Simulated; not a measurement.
**How the conductance of NbN/AlN/TiC changes with thickness**

Aim: the conductance of NbN/AlN/TiC junctions as the barrier thickens. The lower electrode is NbN rock salt(111), the upper one TiC rock salt(111); the barrier is AlN wurtzite(0001) (whole bilayers). In the first transport cell, after relaxation, the nearest pair of electrode and barrier is Nb–N at 2.52 Å, at a slant, at the lower face and C–N at 2.36 Å, along the normal, at the upper one. All share a net of side 3.125 Å, which strains the lower electrode by +0.0 %, the upper one by +2.1 % and the barrier by -0.2 %, against typed lattice constants near PBE's. The first steps treat the bulk electrodes alone.

Program: an electronic-structure code. Level of theory: PBE DFT, plane waves, PAW files, in the first sound run; inputs show where later runs differ. Results are calculated unless marked as measured.

## (1) Starting point

It takes space group Fm-3m (No. 225, cubic). The conventional cell has a = 4.420 Å, b = 4.420 Å, c = 4.420 Å, α = 90.00°, β = 90.00°, γ = 90.00°. Nearest to Nb lie 6 N at 2.21 Å. Nearest to N lie 6 Nb at 2.21 Å. Farther neighbours and most contacts between anions are not listed.

## (2) Layer spacing of the electrode, electrode NbN rock salt(111)

The electrode is held to the junction's net and relaxed along the normal; its spacing is used for the ideal lead layers.

The input, input.yaml:

```yaml
crystal:
  lattice:
    - [3.125, 0.0, 0.0]
    - [-1.5625, 2.7063293868, 0.0]
    - [0.0, 0.0, 7.6563709557]
  atoms:
    - { symbol: Nb, position: [0.0, 0.0, 0.0] }
    - { symbol: "N", position: [0.3333333333, 0.6666666667, 0.1666666667] }
    - { symbol: Nb, position: [0.6666666667, 0.3333333333, 0.3333333333] }
    - { symbol: "N", position: [0.0, 0.0, 0.5] }
    - { symbol: Nb, position: [0.3333333333, 0.6666666667, 0.6666666667] }
    - { symbol: "N", position: [0.6666666667, 0.3333333333, 0.8333333333] }
kpoints:
  mp_grid: { grid: [12, 12, 4] }
scf:
  occupations: { method: fermi_dirac, width: 0.1 }
  max_iter: 150
hamiltonian:
  xc: pbe
relax:
  f_tol: 0.01
  max_steps: 40
  cell: { fix: [a, b, angles] }
```

Run with:

```console
$ dft run input.yaml --threads 4 --pin off --max-ram 12288MiB --backend cpu --events-out ev --progress --plain --runs-dir out
```

Numbers of over 12 decimals in the logs are rounded to 6 here.

Log:

```text
Engine: dft, aarch64-unknown-linux-gnu
Pseudopotentials: kind: paw
Pseudopotential: Nb, paw, valence charge 13, recommended cutoff 420 eV (normal), Nb.paw
Pseudopotential: N, paw, valence charge 5, recommended cutoff 420 eV (normal), N.paw
Functional definition: PBE
  parameter kappa = 0.804
  parameter beta = 0.066725
  exchange = pbe_x(kappa = kappa, mu = beta*pi^2/3)
  correlation = pbe_c(beta = beta)
Crystal: 6 atoms, lattice volume = 64.752 Å³
Basis set: ecut = 420 eV, 1249 PW (Γ), exchange–correlation on 48×48×108 points (8 copies of the dense FFT grid, shifted against one another)
Bands: 33, of which v1, the nominal top of the filled ones, is band 27 counted from 1 (26 counted from 0)
Symmetry: 36 space group operations
Space group: R-3m (ITA 166), of the structure as read, at distance tolerance 4.0e-5 Å
k-points: 69 of 576
Non-local potential: Nb, projectors of the file, l = 0: 3, l = 1: 2, l = 2: 2, l = 3: 1
Non-local potential: N, projectors of the file, l = 0: 2, l = 1: 2, l = 2: 1
PAW form: soft (Blöchl's): semilocal exchange-correlation on the pseudo side does not see the compensation charge
PAW one-centre angular grid: Nb, 590 points (default); XC on 64 Gauss nodes
PAW one-centre angular grid: N, 110 points (default); XC on 64 Gauss nodes
Initial density: superposition of atomic densities (neutral atoms: chi_scale 0, normalization atom), corrected by the library's trained network
Initial wavefunctions: pseudopotential atomic-orbital guess
Functional: x = pbe(κ = 0.804, μ = 0.219515), c = pbe(β = 0.066725)
SCF iter   1: F=—  HF=-14814.680148 eV  |F-HF|=—  |Δ(HF+E_count)|=         —  Δρ=1.96e-3  dr2=9.58e-4  ethr=1.77e-3  ⟨swp⟩=5.3  Hψ=19950  notcnv=0  defer=14
automatic band count: the SCF goes on with 39 bands, as 33 were too few: the levels above may hold too much charge
preconditioner: auto → Kerker (q_TF=auto, 2.647 Å⁻¹)  [metal: Δε(μ)=0.005 eV  Ē_g=10.001 eV  σ=0.100 eV  W_gap=0.01  n_scr=24 (ndim 8)  ℏωp=25.3 eV  f_vac=0.000  D(μ)=2.91/eV (n_scr^D=36)]
SCF iter   2: F=—  HF=-14814.679701 eV  |F-HF|=—  |Δ(HF+E_count)|=   4.47e-4  Δρ=1.24e-3  dr2=5.04e-4  ethr=1.77e-6  ⟨swp⟩=2.0  Hψ=4774  notcnv=0  defer=12
SCF iter   3: F=—  HF=-14814.679955 eV  |F-HF|=—  |Δ(HF+E_count)|=   2.54e-4  Δρ=2.63e-4  dr2=4.00e-5  ethr=9.33e-7  ⟨swp⟩=2.0  Hψ=3482  notcnv=0  defer=12
SCF iter   4: F=—  HF=-14814.679985 eV  |F-HF|=—  |Δ(HF+E_count)|=   2.98e-5  Δρ=1.13e-4  dr2=7.77e-6  ethr=7.40e-8  ⟨swp⟩=2.0  Hψ=2968  notcnv=0  defer=12
iter 5 did not close the SCF: its close was put off for the readings that it lacked (scf_convergence_deferred on its scf_iter line)
SCF iter   5: F=-14814.679985 eV  HF=-14814.679985 eV  |F-HF|=6.32e-9  |Δ(HF+E_count)|=   3.03e-7  Δρ=1.47e-5  dr2=9.90e-8  ethr=1.44e-8  ⟨swp⟩=2.0  Hψ=3352  notcnv=0  defer=12
SCF iter   6: F=-14814.679985 eV  HF=-14814.679985 eV  |F-HF|=5.91e-10  |Δ(HF+E_count)|=   2.93e-8  Δρ=2.23e-6  dr2=1.67e-9  ethr=1.83e-10  ⟨swp⟩=2.1  Hψ=8302  notcnv=0
SCF 1 converged in 6 iterations: F = -14814.679985 eV  dr2 = 1.67e-9
  greatest PAW one-centre occupation: 0.998 electrons in one spin orbital (limit 2), on the Nb atom at site 4 (counted from 0), in its partial waves of l = 0
relax step   1: F+E_penalty+E_count = -14814.67998491 eV  Δ(F+E_penalty+E_count) = +0.000e0 eV  max|allowed force component| = 5.640e-27 eV/Å  Δτ_max = 0.0000 Å  P = +0.476 GPa  Ω = 64.752 Å³  fix = [a, b, alpha, beta, gamma]  reactions: a +0.660, b +0.660 GPa  (6 SCF iters, dr2 threshold 1.00e-7 eV, accepted)
Crystal: 6 atoms, lattice volume = 64.775 Å³
Bands: 39, of which v1, the nominal top of the filled ones, is band 27 counted from 1 (26 counted from 0)
Initial density: handed on by an earlier stage of this run
Initial wavefunctions: those handed on with the density
iter 1 solved again at ethr=1.01e-8 eV; its pass at ethr=3.10e-3 eV (dr2=5.43e-6 eV) is discarded
SCF iter   1: F=—  HF=-14814.679893 eV  |F-HF|=—  |Δ(HF+E_count)|=         —  Δρ=8.61e-5  dr2=5.11e-6  ethr=1.01e-8  ⟨swp⟩=2.2  Hψ=10782  notcnv=0
preconditioner: auto → Kerker (q_TF=auto, 2.647 Å⁻¹)  [metal: Δε(μ)=0.007 eV  Ē_g=9.992 eV  σ=0.100 eV  W_gap=0.02  n_scr=24 (ndim 8)  ℏωp=25.3 eV  f_vac=0.000  D(μ)=2.93/eV (n_scr^D=36)]
SCF iter   2: F=—  HF=-14814.679929 eV  |F-HF|=—  |Δ(HF+E_count)|=   3.62e-5  Δρ=3.98e-5  dr2=1.19e-6  ethr=9.46e-9  ⟨swp⟩=1.4  Hψ=2724  notcnv=0
SCF iter   3: F=—  HF=-14814.679929 eV  |F-HF|=—  |Δ(HF+E_count)|=   3.08e-7  Δρ=8.28e-6  dr2=5.33e-8  ethr=2.21e-9  ⟨swp⟩=2.0  Hψ=2906  notcnv=0
iter 4 did not close the SCF: its close was put off for the readings that it lacked (scf_convergence_deferred on its scf_iter line)
SCF iter   4: F=-14814.679929 eV  HF=-14814.679929 eV  |F-HF|=9.04e-10  |Δ(HF+E_count)|=   1.52e-8  Δρ=1.79e-6  dr2=1.46e-9  ethr=9.86e-11  ⟨swp⟩=2.1  Hψ=3038  notcnv=0
iter 5 did not close the SCF: its close was put off for the readings that it lacked (scf_convergence_deferred on its scf_iter line)
SCF iter   5: F=-14814.679929 eV  HF=-14814.679929 eV  |F-HF|=1.09e-11  |Δ(HF+E_count)|=  2.49e-10  Δρ=2.66e-7  dr2=3.55e-11  ethr=2.70e-12  ⟨swp⟩=2.0  Hψ=3632  notcnv=0
SCF iter   6: F=-14814.679929 eV  HF=-14814.679929 eV  |F-HF|=3.64e-12  |Δ(HF+E_count)|=  7.28e-12  Δρ=4.26e-8  dr2=9.51e-13  ethr=1.00e-12  ⟨swp⟩=1.0  Hψ=5658  notcnv=0
SCF 2 converged in 6 iterations: F = -14814.679929 eV  dr2 = 9.51e-13
relax step   2: F+E_penalty+E_count = -14814.67992884 eV  Δ(F+E_penalty+E_count) = +5.607e-5 eV  max|allowed force component| = 3.323e-27 eV/Å  Δτ_max = 0.0000 Å  P = +0.366 GPa  Ω = 64.775 Å³  energy of the carried Pulay correction = -6.066e-5 eV  fix = [a, b, alpha, beta, gamma]  reactions: a +0.571, b +0.571 GPa  (6 SCF iters, dr2 threshold 2.95e-8 eV, accepted)
Initial wavefunctions: pseudopotential atomic-orbital guess (no wavefunctions were taken with the density)
iter 1 solved again at ethr=1.07e-7 eV; its pass at ethr=3.10e-3 eV (dr2=5.79e-5 eV) is discarded
SCF iter   1: F=—  HF=-14814.679975 eV  |F-HF|=—  |Δ(HF+E_count)|=         —  Δρ=3.43e-6  dr2=9.68e-10  ethr=1.07e-7  ⟨swp⟩=2.8  Hψ=16511  notcnv=0
eigensolver tolerance schedule: the retry pair's looser diagonalisation over-reported the residual by 59768.68 of it (diagonalisation noise at an unbounded share of the residual, at the tolerance the schedule requests for it); recorded, not acted on — ethr = c·dr2/N_el stays at c = 1.0e-1
SCF iter   2: F=—  HF=-14814.680011 eV  |F-HF|=—  |Δ(HF+E_count)|=   3.62e-5  Δρ=1.71e-6  dr2=3.43e-10  ethr=1.79e-12  ⟨swp⟩=3.4  Hψ=6357  notcnv=0
iter 3 did not close the SCF: its close was put off for the readings that it lacked (scf_convergence_deferred on its scf_iter line)
SCF iter   3: F=-14814.680011 eV  HF=-14814.680011 eV  |F-HF|=8.00e-11  |Δ(HF+E_count)|=  5.68e-10  Δρ=5.46e-7  dr2=2.26e-11  ethr=1.00e-12  ⟨swp⟩=2.0  Hψ=3498  notcnv=0
iter 4 did not close the SCF: its close was put off for the readings that it lacked (scf_convergence_deferred on its scf_iter line)
SCF iter   4: F=-14814.680011 eV  HF=-14814.680011 eV  |F-HF|=1.82e-12  |Δ(HF+E_count)|=  8.00e-11  Δρ=1.06e-7  dr2=3.49e-12  ethr=1.00e-12  ⟨swp⟩=1.0  Hψ=2691  notcnv=0
iter 5 did not close the SCF: its close was put off for the readings that it lacked (scf_convergence_deferred on its scf_iter line)
SCF iter   5: F=-14814.680011 eV  HF=-14814.680011 eV  |F-HF|=0.00e0  |Δ(HF+E_count)|=    0.00e0  Δρ=2.80e-8  dr2=1.42e-13  ethr=1.00e-12  ⟨swp⟩=1.0  Hψ=2691  notcnv=0
iter 6 did not close the SCF: its close was put off for the readings that it lacked (scf_convergence_deferred on its scf_iter line)
SCF iter   6: F=-14814.680011 eV  HF=-14814.680011 eV  |F-HF|=1.82e-12  |Δ(HF+E_count)|=  1.82e-12  Δρ=1.58e-8  dr2=1.18e-13  ethr=1.00e-12  ⟨swp⟩=1.0  Hψ=2691  notcnv=0
SCF iter   7: F=-14814.680011 eV  HF=-14814.680011 eV  |F-HF|=3.64e-12  |Δ(HF+E_count)|=  1.82e-12  Δρ=6.43e-9  dr2=1.17e-14  ethr=1.00e-12  ⟨swp⟩=1.7  Hψ=5751  notcnv=0
SCF 3 converged in 7 iterations: F = -14814.680011 eV  dr2 = 1.17e-14
relax step   3: F+E_penalty+E_count = -14814.68001149 eV  Δ(F+E_penalty+E_count) = -8.265e-5 eV  max|allowed force component| = 1.458e-28 eV/Å  Δτ_max = 0.0000 Å  P = +0.367 GPa  Ω = 64.775 Å³  fix = [a, b, alpha, beta, gamma]  reactions: a +0.572, b +0.572 GPa  stress off target by 4.18e-2 GPa on what of the cell is left free  SCF on the basis re-selected at this cell (its energy is not comparable with the rows above)  (7 SCF iters)
basis re-selected at this cell: Δ(F+E_penalty+E_count) = -8.265e-5 eV, ΔP = +0.001 GPa vs the last step (what re-selecting the basis moved, of the pressure what is left beyond the Pulay correction that the steps carried, after the strain that the cell walked since its last selection, with what the two solves' SCF thresholds leave and, on support functions, any second-order correction that the steps lacked; it is no m [...]
SCF converged after 7 iterations
Free energy (F): -14814.680011 eV
Harris-Foulkes:  -14814.680011 eV  (|F-HF|=3.64e-12)
Internal energy: -14814.583386 eV  (E = F + TS)
E sigma→0 (E₀):  -14814.631699 eV
Entropy (-TS):   -0.096625 eV (-16.104 meV/atom)
Fermi energy:    20.171535 eV
--- Per-component energies (eV) ---
  E_band       = -49.767562
  E_kinetic    = 1582.710244
  E_local      = -2205.040013  (includes V_loc(G=0)·N_el)
  E_nonlocal   = 491.198571
  E_hartree    = 665.967950
  E_xc         = -710.862972
  E_vxc        = -873.724768  (∫ρ·V_xc dr)
  E_paw        = -9599.989556  (= ΣΔE_a)
  E_vpaw       = -376.847755  (= ΣTr[D̂ρ^β])
  E_aug_tail   = 0.000261  (compensation charges beyond the density's cutoff)
  E_ewald      = -5038.567871
  E_smearing   = -0.096625  (= −TS)
  E_closure    = -0.000000  (closes the sum)
  Σ components = -14814.680011   (vs F -14814.680011, Δ=0.00e0)
--- Forces (eV/Å), atoms counted from 1 ---
  atom   1  Nb     0.00000000    -0.00000000     0.00000000
  atom   2  N      0.00000000    -0.00000000     0.00000000
  atom   3  Nb     0.00000000    -0.00000000    -0.00000000
  atom   4  N      0.00000000    -0.00000000     0.00000000
  atom   5  Nb     0.00000000    -0.00000000     0.00000000
  atom   6  N     -0.00000000    -0.00000000     0.00000000
  max |Σ_I F_I| component: 4.02e-28 eV/Å
--- Stress (GPa, compression-positive) ---
        0.571661       0.000000       0.000000
        0.000000       0.571661      -0.000000
        0.000000      -0.000000      -0.041823
  P = ⅓ Tr σ = 0.3672 GPa (3.672 kbar)
--- Relaxed structure (2 steps of the walk, 2 accepted, 1 SCFs on fresh bases) ---
  F+E_penalty+E_count = -14814.68001149 eV   max|allowed force component| = 1.458e-28 eV/Å   (the final SCF, on the basis selected at the relaxed cell)
  cell:  # Å, volume = 64.7750 Å³
    - [3.125000, 0, 0]
    - [-1.562500, 2.706329, 0]
    - [0, 0, 7.659084]
  atoms:
    - { symbol: Nb, position: [0, 0, 0] }
    - { symbol: N, position: [0.333333, 0.666667, 0.166667] }
    - { symbol: Nb, position: [0.666667, 0.333333, 0.333333] }
    - { symbol: N, position: [0, 0, 0.500000] }
    - { symbol: Nb, position: [0.333333, 0.666667, 0.666667] }
    - { symbol: N, position: [0.666667, 0.333333, 0.833333] }
```

It took 10 s on 4 threads of Arm Neoverse N1, shared host; peak memory 0.47 GiB.

Little changed from the start: no atom moved by 0.005 Å and no cell edge by 0.1 %.

Numbers from this step:

```
free energy  : -14814.6800 eV
Fermi energy : 20.17 eV
pressure     : 0.3672 GPa
```

## (3) Layer spacing of the electrode, electrode TiC rock salt(111)

System of this step: TiC. Symmetry: R-3m, No. 166, trigonal system. Conventional cell: a = 3.125 Å, b = 3.125 Å, c = 7.391 Å, α = 90.00°, β = 90.00°, γ = 120.00°. Ti has 6 C at 2.18 Å nearest. Nearest to C lie 6 Ti at 2.18 Å. Farther neighbours are not listed.

The electrode is held to the junction's net and relaxed along the normal; its spacing is used for the ideal lead layers.

input.yaml, the sections that differ from step 2:

```yaml
crystal:
  lattice:
    - [3.125, 0.0, 0.0]
    - [-1.5625, 2.7063293868, 0.0]
    - [0.0, 0.0, 7.3913671822]
  atoms:
    - { symbol: Ti, position: [0.0, 0.0, 0.0] }
    - { symbol: C, position: [0.3333333333, 0.6666666667, 0.1666666667] }
    - { symbol: Ti, position: [0.6666666667, 0.3333333333, 0.3333333333] }
    - { symbol: C, position: [0.0, 0.0, 0.5] }
    - { symbol: Ti, position: [0.3333333333, 0.6666666667, 0.6666666667] }
    - { symbol: C, position: [0.6666666667, 0.3333333333, 0.8333333333] }
# kpoints, scf, hamiltonian, relax: as in step 2
```

Log:

```text
[...]
Crystal: 6 atoms, lattice volume = 62.511 Å³
Basis set: ecut = 420 eV, 1237 PW (Γ), exchange–correlation on 48×48×100 points (8 copies of the dense FFT grid, shifted against one another)
Bands: 30, of which v1, the nominal top of the filled ones, is band 24 counted from 1 (23 counted from 0)
Symmetry: 36 space group operations
[...]
k-points: 69 of 576
[...]
SCF iter   1: F=—  HF=-8256.753905 eV  |F-HF|=—  |Δ(HF+E_count)|=         —  Δρ=3.74e-3  dr2=5.80e-3  ethr=1.77e-3  ⟨swp⟩=4.0  Hψ=7770  notcnv=0
[...]
SCF iter   6: F=-8256.752847 eV  HF=-8256.752847 eV  |F-HF|=2.57e-9  |Δ(HF+E_count)|=   1.66e-9  Δρ=7.64e-6  dr2=2.36e-8  ethr=2.08e-10  ⟨swp⟩=4.0  Hψ=6103  notcnv=0
SCF 1 converged in 6 iterations: F = -8256.752847 eV  dr2 = 2.36e-8
[...]
relax step   1: F+E_penalty+E_count = -8256.75284710 eV  Δ(F+E_penalty+E_count) = +0.000e0 eV  max|allowed force component| = 4.750e-26 eV/Å  Δτ_max = 0.0000 Å  P = -5.749 GPa  Ω = 62.511 Å³  fix = [a, b, alpha, beta, gamma]  reactions: a -9.414, b -9.414 GPa  (6 SCF iters, dr2 threshold 1.00e-7 eV, accepted)
Crystal: 6 atoms, lattice volume = 62.811 Å³
[...]
SCF iter   5: F=-8256.753359 eV  HF=-8256.753359 eV  |F-HF|=2.51e-8  |Δ(HF+E_count)|=   1.48e-7  Δρ=9.15e-6  dr2=5.42e-8  ethr=1.25e-9  ⟨swp⟩=4.0  Hψ=6026  notcnv=0
SCF 2 converged in 5 iterations: F = -8256.753359 eV  dr2 = 5.42e-8
relax step   2: F+E_penalty+E_count = -8256.75335892 eV  Δ(F+E_penalty+E_count) = -5.118e-4 eV  max|allowed force component| = 2.945e-25 eV/Å  Δτ_max = 0.0000 Å  P = -6.838 GPa  Ω = 62.811 Å³  energy of the carried Pulay correction = -4.857e-4 eV  fix = [a, b, alpha, beta, gamma]  reactions: a -10.001, b -10.001 GPa  (5 SCF iters, dr2 threshold 6.00e-7 eV, accepted)
Crystal: 6 atoms, lattice volume = 62.738 Å³
[...]
SCF iter   4: F=-8256.753596 eV  HF=-8256.753596 eV  |F-HF|=1.40e-8  |Δ(HF+E_count)|=   7.42e-8  Δρ=9.86e-6  dr2=4.32e-8  ethr=1.25e-9  ⟨swp⟩=4.0  Hψ=5990  notcnv=0
SCF 3 converged in 4 iterations: F = -8256.753596 eV  dr2 = 4.32e-8
relax step   3: F+E_penalty+E_count = -8256.75359577 eV  Δ(F+E_penalty+E_count) = -2.368e-4 eV  max|allowed force component| = 1.198e-25 eV/Å  Δτ_max = 0.0000 Å  P = -6.574 GPa  Ω = 62.738 Å³  energy of the carried Pulay correction = -3.672e-4 eV  fix = [a, b, alpha, beta, gamma]  reactions: a -9.860, b -9.860 GPa  (4 SCF iters, dr2 threshold 6.00e-7 eV, accepted)
[...]
SCF iter   5: F=-8256.753981 eV  HF=-8256.753981 eV  |F-HF|=5.46e-12  |Δ(HF+E_count)|=  8.00e-11  Δρ=1.29e-7  dr2=1.03e-11  ethr=1.00e-12  ⟨swp⟩=4.0  Hψ=6255  notcnv=0
SCF 4 converged in 5 iterations: F = -8256.753981 eV  dr2 = 1.03e-11
relax step   4: F+E_penalty+E_count = -8256.75398092 eV  Δ(F+E_penalty+E_count) = -3.852e-4 eV  max|allowed force component| = 1.188e-25 eV/Å  Δτ_max = 0.0000 Å  P = -6.568 GPa  Ω = 62.738 Å³  fix = [a, b, alpha, beta, gamma]  reactions: a -9.857, b -9.857 GPa  stress off target by 1.11e-2 GPa on what of the cell is left free  SCF on the basis re-selected at this cell (its energy is not comparable with the rows above)  (5 SCF iters)
[...]
SCF converged after 5 iterations
Free energy (F): -8256.753981 eV
[...]
Internal energy: -8256.722704 eV  (E = F + TS)
E sigma→0 (E₀):  -8256.738342 eV
Entropy (-TS):   -0.031277 eV (-5.213 meV/atom)
Fermi energy:    14.233760 eV
[...]
--- Stress (GPa, compression-positive) ---
       -9.856869      -0.000000      -0.000000
       -0.000000      -9.856869      -0.000000
       -0.000000      -0.000000       0.011071
  P = ⅓ Tr σ = -6.5676 GPa (-65.676 kbar)
--- Relaxed structure (3 steps of the walk, 3 accepted, 1 SCFs on fresh bases) ---
[...]
cell:  # Å, volume = 62.7379 Å³
    - [3.125000, 0, 0]
    - [-1.562500, 2.706329, 0]
    - [0, 0, 7.418213]
  atoms:
    - { symbol: Ti, position: [0, 0, 0] }
    - { symbol: C, position: [0.333333, 0.666667, 0.166667] }
    - { symbol: Ti, position: [0.666667, 0.333333, 0.333333] }
    - { symbol: C, position: [0, 0, 0.5] }
    - { symbol: Ti, position: [0.333333, 0.666667, 0.666667] }
    - { symbol: C, position: [0.666667, 0.333333, 0.833333] }
```

Run time: 9.5 s. Hardware: 4 threads; peak memory 0.44 GiB; 36 s of CPU time.

The steps of the relaxation:

```csv
step,energy less that of the first step (eV),largest force component (eV/Å),pressure (GPa),volume (Å³)
1,0.0000,0.0000,-5.75,62.51
2,-0.0005,0.0000,-6.84,62.81
3,-0.0007,0.0000,-6.57,62.74
4*,-0.0011,0.0000,-6.57,62.74
```

Relaxation steps marked * repeat the geometry before them on a plane-wave basis chosen anew for their cell, so energy and pressure can jump there.

Forces are held to the 36 operations that the run works with; a distortion that breaks them can't arise in this run.

```csv
"conventional cell, symmetrised",before,after,change
a (Å),3.125,3.125,-0.0 %
b (Å),3.125,3.125,-0.0 %
c (Å),7.391,7.418,+0.4 %
volume (Å³/atom),10.42,10.46,+0.4 %
```

The relaxed structure:

```xyz
6
Lattice="3.1250 0.0000 0.0000 -1.5625 2.7063 0.0000 0.0000 0.0000 7.4182" Properties=species:S:1:pos:R:3 pbc="T T T"
Ti    0.0000    0.0000    0.0000
C     0.0000    1.8042    1.2364
Ti    1.5625    0.9021    2.4727
C     0.0000    0.0000    3.7091
Ti    0.0000    1.8042    4.9455
C     1.5625    0.9021    6.1818
```

Numbers from this step:

```yaml
free_energy: -8256.7540 eV
fermi_energy: 14.23 eV
pressure: -6.568 GPa
```

[end of part 1 of 6]

[Logs are printed without paths, hosts, clocks, repeated set-up lines and the standing remarks that a program may print on its own settings, such as how far it seeks lower states.]

[Hosts, paths, dates, database ids (printed as entryN), source tags and the programs' standing remarks are cut or masked in the printed files.]
